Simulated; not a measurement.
# Ca on Pt(111): change of the work function, part 2 of 2

How does one ordered layer of Ca (hcp site) change the work function of Pt(111), and what dipole does each adsorbate carry?

Plane-wave DFT, PBE, built-in PAW (the session's first sound run).

So far, work function, upper face (eV): step 2 (the clean slab) 5.70; step 3 (the covered slab) 2.01; step 5 (the slab at 0.25 ML, atoms frozen) 2.01; step 6 (the substrate of the 0.25 ML cell alone) 5.73.

**9. Varying the input**

This step: plane-wave DFT, PBE, built-in PAW, but for the change named below.

System of this step: Ca/Pt(111). The cell holds 17 atoms: 16 Pt and 1 Ca. Cell: a = 5.544 Å, b = 5.544 Å, c = 27.764 Å, α = 90.0°, β = 90.0°, γ = 60.0°. Vacuum lies along c.

A run with a changed input: it repeats the earlier run at 0.25 ML with relax.f_tol from 0.02 to 0.1, relax.max_displacement to 0.3 and hamiltonian.hubbard to sites: [species: Pt, l: d, u_eff: 3.0], double_counting: fll; its output block differs too.

Input file input.yaml:

```yaml
crystal:
  lattice:
    - [5.5437171645, 1.0e-10, 0.0]
    - [2.7718585822, 4.8009998959, 0.0]
    - [0.0, 0.0, 27.7640086859]
  atoms:
    - { symbol: Pt, position: [0.0, 0.0, 0.3241606823] }
    - { symbol: Pt, position: [0.1666666667, 0.1666666667, 0.4056767588] }
    - { symbol: Pt, position: [0.3333333333, 0.3333333333, 0.4887612846] }
    - { symbol: Pt, position: [0.0, 0.0, 0.5728817345] }
    - { symbol: Pt, position: [0.0, 0.5, 0.3241606823] }
    - { symbol: Pt, position: [0.1666666667, 0.6666666667, 0.4056767588] }
    - { symbol: Pt, position: [0.3333333333, 0.8333333333, 0.4887612846] }
    - { symbol: Pt, position: [0.0, 0.5, 0.5728817345] }
    - { symbol: Pt, position: [0.5, 0.0, 0.3241606823] }
    - { symbol: Pt, position: [0.6666666667, 0.1666666667, 0.4056767588] }
    - { symbol: Pt, position: [0.8333333333, 0.3333333333, 0.4887612846] }
    - { symbol: Pt, position: [0.5, 0.0, 0.5728817345] }
    - { symbol: Pt, position: [0.5, 0.5, 0.3241606823] }
    - { symbol: Pt, position: [0.6666666667, 0.6666666667, 0.4056767588] }
    - { symbol: Pt, position: [0.8333333333, 0.8333333333, 0.4887612846] }
    - { symbol: Pt, position: [0.5, 0.5, 0.5728817345] }
    - { symbol: Ca, position: [0.3333333333, 0.3333333333, 0.6758393177] }
kpoints:
  mp_grid: { grid: [6, 6, 1] }
hamiltonian:
  xc: pbe
  hubbard: { sites: [{ species: Pt, l: d, u_eff: 3.0 }], double_counting: fll }
scf:
  occupations: { method: fermi_dirac, width: 0.1 }
  convergence: { dr2_threshold: 1.0e-08 }
efield:
  axis: 3
  dipole_correction: true
  ramp_position: 0.97
  ramp_width: 0.06
relax:
  f_tol: 0.1
  max_steps: 60
  constraints: [{ sites: [0, 1, 4, 5, 8, 9, 12, 13] }]
  max_displacement: 0.3
output:
  bader: true
  dos: { projected: true, e_range: [-8, 4] }
  write_potential: true
  write_density: true
  volumetric_format: npy
```

The run is started by

```console
dft run input.yaml --threads 4 --pin off --max-ram 6144MiB --backend cpu --events-out ev --progress --plain --runs-dir out
```

Wall time 7.6 min (4 threads of Arm Neoverse N1, shared host); peak memory 3.4 GiB.

Step by step:

```csv
step,energy less that of the first step (eV),largest force component (eV/Å)
1,0.0000,2.3142
2,-0.9107,1.7758
3,-1.1782,0.4003
4,-1.2146,0.1891
5,-1.2190,0.0111
```

The run keeps the 6 symmetry operations that it works with, so distortions that break them were not tested.

The atoms that moved most (Å):

| atom | dx | dy | dz | length |
| --- | --- | --- | --- | --- |
| Ca17 | 0.000 | 0.000 | -0.641 | 0.641 |
| Pt4 | 0.000 | 0.000 | 0.235 | 0.235 |
| Pt12 | 0.000 | -0.032 | 0.063 | 0.071 |
| Pt16 | 0.028 | 0.016 | 0.063 | 0.071 |
| Pt8 | -0.028 | 0.016 | 0.063 | 0.071 |
| Pt15 | 0.010 | 0.006 | 0.037 | 0.039 |
| Pt7 | -0.010 | 0.006 | 0.037 | 0.039 |
| Pt11 | 0.000 | -0.012 | 0.037 | 0.039 |

Final coordinates:

```
Pt Ca
1.0
     5.54372    0.00000    0.00000
     2.77186    4.80100    0.00000
     0.00000    0.00000   27.76401
Pt Ca
16 1
Direct
  0.00000 0.00000 0.32416
  0.16667 0.16667 0.40568
  0.33333 0.33333 0.48998
  0.00000 0.00000 0.58136
  0.00000 0.50000 0.32416
  0.16667 0.66667 0.40568
  0.33091 0.83455 0.49010
  0.99330 0.50335 0.57516
  0.50000 0.00000 0.32416
  0.66667 0.16667 0.40568
  0.83455 0.33091 0.49010
  0.50335 0.99330 0.57516
  0.50000 0.50000 0.32416
  0.66667 0.66667 0.40568
  0.83455 0.83455 0.49010
  0.50335 0.50335 0.57516
  0.33333 0.33333 0.65277
```

This step gave:

```
energy at zero smearing        : -202161.7032 eV
work function, upper face      : 1.985 eV
work function, lower face      : 6.163 eV
dipole along the normal        : 0.6144 e·Å
step between the vacuum levels : -4.177 eV
```

The density of states has structure finer than the step of the table below, so its rows give means over 0.25 eV, whole bins alone (the curve runs from -8 to 1.98 eV). Peaks (eV: height): -5.650: 40.5, -3.760: 41.5, -3.400: 50.1, -3.220: 45.5, -3.010: 42.5, -2.950: 42.3, -2.500: 51.6.

Table of density of states by energy, zero at the Fermi level; means over each step:

```csv
energy (eV),density of states (states/eV a cell)
-7.75,0.995
-7.50,1.07
-7.25,2.01
-7.00,2.79
-6.75,3.82
-6.50,12.7
-6.25,16.7
-6.00,19.9
-5.75,30.0
-5.50,25.2
-5.25,19.7
-5.00,19.8
-4.75,18.4
-4.50,14.3
-4.25,17.5
-4.00,26.5
-3.75,26.6
-3.50,36.1
-3.25,34.1
-3.00,32.0
-2.75,25.4
-2.50,24.8
-2.25,24.4
-2.00,21.6
-1.75,23.5
-1.50,28.5
-1.25,26.8
-1.00,20.8
-0.75,20.5
-0.50,25.1
-0.25,26.7
0.00,21.4
0.25,14.4
0.50,7.51
0.75,5.71
1.00,8.94
1.25,4.90
1.50,3.37
1.75,3.78
```

Projected DOS per atom over height of the atomic layer and energy from the Fermi level. Layers: Pt4 Pt4 Pt4 Pt4 Ca from below.

Ten even steps from '_' (0.00 states/eV) to '@' (2.31 states/eV), each cell a mean:
```
__________
________..
........::
::::::..::
**##**--..
####**++__
++++++**__
@@++**%%__
**==**##__
##++**%%__
%%++++%%__
@@%%##@@__
####**%%__
==++****__
====++**__
====++++__
++####**__
==%%##==__
::**==..__
__....____
__________
__________
```
Columns: height of the atomic layer (Å) from 9 to 18.1 (not evenly spaced); rows upwards: energy from the Fermi level (eV) from -7.96 to 1.95.

```csv
quantity,this run,earlier run,difference
"work function, upper face (eV)",1.985,2.006,-0.021
"work function, lower face (eV)",6.163,5.679,0.48
dipole along the normal (e·Å),0.6144,0.5403,0.074
```

What moves beyond 0.01 in its unit (for the dipole 0.5 % and 5e-5 e·Å): work function, lower face (+0.483 eV), dipole along the normal (+0.0741 e·Å) and work function, upper face (-0.0208 eV).

**10. Varying the input**

System of this step: Pt(111). The cell holds 4 atoms: 4 Pt. Cell: a = 2.772 Å, b = 2.772 Å, c = 24.790 Å, α = 90.0°, β = 90.0°, γ = 60.0°. Vacuum lies along c.

Another changed input: it repeats the earlier run at 0 ML with hamiltonian.dispersion to d3bjatm, scf.occupations.width from 0.1 removed and scf.occupations.method from fermi_dirac to tetrahedron.

Input file input.yaml:

```yaml
crystal:
  lattice:
    - [2.7718585823, 0.0, 0.0]
    - [1.3859292911, 2.4004999479, 0.0]
    - [0.0, 0.0, 24.7896391657]
  atoms:
    - { symbol: Pt, position: [0.0, 0.0, 0.3630549013] }
    - { symbol: Pt, position: [0.3333333333, 0.3333333333, 0.4543516338] }
    - { symbol: Pt, position: [0.6666666667, 0.6666666667, 0.5456483662] }
    - { symbol: Pt, position: [0.0, 0.0, 0.6369450987] }
kpoints:
  mp_grid: { grid: [12, 12, 1] }
hamiltonian:
  xc: pbe
  dispersion: d3bjatm
scf:
  occupations: { method: tetrahedron }
  convergence: { dr2_threshold: 1.0e-08 }
efield:
  axis: 3
  dipole_correction: true
  ramp_position: 0.97
  ramp_width: 0.06
relax:
  f_tol: 0.02
  max_steps: 60
  constraints: [{ sites: [0, 1] }]
output:
  write_potential: true
  write_density: true
  volumetric_format: npy
```

Run time: 32 s. Hardware: 4 threads; peak memory 0.47 GiB; 2.1 min of CPU time.

Step by step:

| step | energy less that of the first step (eV) | largest force component (eV/Å) |
| --- | --- | --- |
| 1 | 0.0000 | 0.3195 |
| 2 | 0.0009 | 0.3716 |
| 3 | -0.0060 | 0.0232 |
| 4 | -0.0062 | 0.0021 |

Relaxation step 2 was tried and not accepted.

Forces are held to the 6 operations that the run works with; a distortion that breaks them can't arise in this run.

The atoms that moved most (Å):

```
atom     dx     dy     dz  length
 Pt4  0.000  0.000  0.036   0.036
```

Final coordinates:

```cif
data_structure
_symmetry_space_group_name_H-M 'P 1'
_symmetry_Int_Tables_number 1
_cell_length_a 2.7719
_cell_length_b 2.7719
_cell_length_c 24.7896
_cell_angle_alpha 90.000
_cell_angle_beta 90.000
_cell_angle_gamma 60.000
_cell_volume 164.95
loop_
_atom_site_label
_atom_site_type_symbol
_atom_site_fract_x
_atom_site_fract_y
_atom_site_fract_z
_atom_site_occupancy
Pt1 Pt 0.00000 0.00000 0.36305 1
Pt2 Pt 0.33333 0.33333 0.45435 1
Pt3 Pt 0.66667 0.66667 0.54549 1
Pt4 Pt 0.00000 0.00000 0.63841 1
```

This step gave:

| Item | Value |
| --- | --- |
| work function, upper face | 5.707 eV |
| dipole along the normal | -5.80e-4 e·Å |

```
                      quantity  this run  earlier run  difference
work function, upper face (eV)     5.707        5.703      0.0043
 dipole along the normal (e·Å)  -5.80e-4    -0.001156      5.8e-4
```

What moves beyond 0.01 in its unit (for the dipole 0.5 % and 5e-5 e·Å): dipole along the normal (+0.000577 e·Å).

**11. Results**

```
work function of the clean face                                                           : 5.70 eV
work function at 0.25 ML                                                                  : 2.01 eV
dipole per adsorbate at 0.25 ML, positive end outwards                                    : 2.62 D
step of the potential from the moved charge at 0.25 ML, upper less lower side, atoms held : -3.73 eV
```

In words: Ca lowers the work function of Pt(111) at the lowest coverage, by 3.70 eV: the adsorbate layer has its positive end outwards. One coverage alone was completed, so no trend follows. The slab has 4 layers, at the tabulated experimental lattice constant, one starting site was run, and quantum-size effects of a slab this thin can reach one or two tenths of an eV.

[Logs are printed without paths, hosts, clocks, repeated set-up lines and the standing remarks that a program may print on its own settings, such as how far it seeks lower states.]

[Hosts, paths, dates, database ids (printed as entryN), source tags and the programs' standing remarks are cut or masked in the printed files.]

[Maps of the electrostatic potential energy from the program leave out the sawtooth potential of an applied field or a dipole correction, so their vacuum need not be flat; planar profiles and work functions include it.]

[The density of states shown here was stored with 400 of the rows of the run's finer table, so its peaks can read low, often by over a quarter, or be missed, and its means over a window can be off by a tenth or more.]
